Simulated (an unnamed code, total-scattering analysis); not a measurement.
**Al2O3: neutron weights and totals by hand**

A simulated model of Al2O3 at 2500 K, fixed volume (mean pressure 4.1 GPa), from ab initio molecular dynamics with the unnamed code (PBE, plane waves, PAW default files, Langevin thermostat, no spin, fixed volume). The average runs over 1.77 ps of 70 atoms, so shells between rare elements are rough. Mean temperature 2390 K, largest m.s.d. 2.42 Å², energy drift -1 meV an atom (last third less first, no steady trend), Langevin friction 2 ps⁻¹; the first quarter of the run is discarded. Start: last frame of a classical run of this cell at the same density and temperature. So short a stretch relaxes bonds and nearest shells but still remembers its start. It is a liquid as far as so short a run tells. Atom fractions Al 0.4000, O 0.6000; masses Al 26.982, O 15.999 u; density 2.8500 g/cm³; coherent lengths Al 3.449, O 5.8037 fm. Faber–Ziman partials at a few Q:

| Q (Å⁻¹) | S O–O | S Al–O | S Al–Al |
| --- | --- | --- | --- |
| 2.70 | 2.757 | -0.977 | 2.111 |
| 4.50 | 1.045 | 1.556 | 1.309 |
| 4.60 | 1.104 | 1.519 | 1.275 |

The pair function g(AlO), r in Å, every 0.06 Å up to its first minimum: 1.47 0.02, 1.53 0.20, 1.59 1.02, 1.65 2.83, 1.71 4.64, 1.77 5.64, 1.83 5.25, 1.89 3.99, 1.95 3.03, 2.01 2.11, 2.07 1.38, 2.13 0.97, 2.19 0.67, 2.25 0.52, 2.31 0.45, 2.37 0.30, 2.43 0.30, 2.49 0.31, 2.55 0.24, 2.61 0.25.

**Tasks.** (a) The number density. (b) The neutron weights. (c) The neutron S(Q) at the listed Q. (d) The Bhatia–Thornton terms S_NN and S_CC there. (e) The number of O around Al.

(a) The mean mass is 0.4000×26.982 + 0.6000×15.999 = 20.392 u, so ρ₀ = 2.8500/(20.392 × 1.66054) = 0.08417 Å⁻³.

(b) ⟨b⟩ = 0.4000×3.449 + 0.6000×5.8037 = 4.862 fm. The weight of a pair is ci cj bi bj (2 − δij)/⟨b⟩²: O–O 0.513, Al–O 0.406, Al–Al 0.081; they sum to 1.000.

(c) S = 1 + Σ w (Sij − 1). At 2.70 Å⁻¹: 1 + 0.901 − 0.804 + 0.089 = 1.186; O–O pushes up most; Al–O pulls down most. At 4.50 Å⁻¹: 1 + 0.023 + 0.226 + 0.025 = 1.274; Al–O pushes up most. At 4.60 Å⁻¹: 1 + 0.053 + 0.211 + 0.022 = 1.286; Al–O pushes up most.

(d) S_NN = c₁²S₁₁ + c₂²S₂₂ + 2c₁c₂S₁₂ and S_CC = c₁c₂[1 + c₁c₂(S₁₁ + S₂₂ − 2S₁₂)], with 1 = Al: 2.70 Å⁻¹: S_NN = 0.86, S_CC/(c₁c₂) = 2.64; 4.50 Å⁻¹: S_NN = 1.33, S_CC/(c₁c₂) = 0.82; 4.60 Å⁻¹: S_NN = 1.33, S_CC/(c₁c₂) = 0.84. A random mixture has S_CC/(c₁c₂) = 1; a value well above it means concentration waves of period 2π/Q: alternation near the main peak or below it, clustering toward Q = 0.

(e) n = 4πρ₀ c(O) Σ r² g Δr. The sum Σ r² g over the listed points is 121.1 Å², so n = 4π × 0.08417 × 0.6000 × 121.1 × 0.06 = 4.61; counting pairs in the frames up to 2.66 Å gives 4.64; the coarse grid accounts for the difference. By balance, each O has n c(Al)/c(O) = 3.07 Al.

The run (unnamed code, dynamics stopped short of 1619 steps, PBE, Al2O3, 70 atoms, k-mesh 1×1×1, cutoff 420 eV) took 85 min on 4 threads of Arm Neoverse V2, shared host.
